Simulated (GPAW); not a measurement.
Records of electronic-structure calculations.

```xyz
7
Lattice="3.611 0.000 0.000 -1.805 3.127 0.000 0.000 0.000 26.000" Properties=species:S:1:pos:R:3 subject="Screening of a field by MoSi2As4 monolayer" method="GPAW, PAW setups; slab in vacuum (and 2 further levels or steps)" program="GPAW 26.7.0" settings_of_one_run="mode pw, cutoff 400 eV, PBE, k mesh (9, 9), fermi-dirac smearing, smearing width 0.05 eV, nbands 200, dipole on, probe 5.8 Å, vac 8 Å" cost="10 runs, 2 h in all on 1 thread of Arm Neoverse N1, shared host (the runs of this entry)" notes="The layer’s cell and atoms come from the relaxation; spin-orbit coupling and temperature are left out." work_function_both_faces_fermi_level_placed_in_the_gap_by_the_smearing="4.59 eV" ionisation_energy_from_the_upper_face_highest_filled_level_on_the_mesh="4.97 eV" electron_affinity_from_the_upper_face_lowest_empty_kohn_sham_level_on_the_mesh="4.21 eV" dipole_along_the_normal="-1.3e-4 e Å, near the numerical noise" induced_dipole_per_field="0.750 e Å per V/Å" out_of_plane_polarisability_per_area_alpha_eps_0_a="12.0 Å"
As    0.000    0.000    8.000
Si    0.000    2.085    9.127
As    0.000    2.085   11.503
Mo    0.000    0.000   13.000
As    0.000    2.085   14.497
Si    0.000    2.085   16.873
As    0.000    0.000   18.000
```

[Logs are printed without paths, hosts, clocks, repeated set-up lines and the standing remarks that a program may print on its own settings, such as how far it seeks lower states.]

[Hosts, paths, dates, database ids (printed as entryN), source tags and the programs' standing remarks are cut or masked in the printed files.]
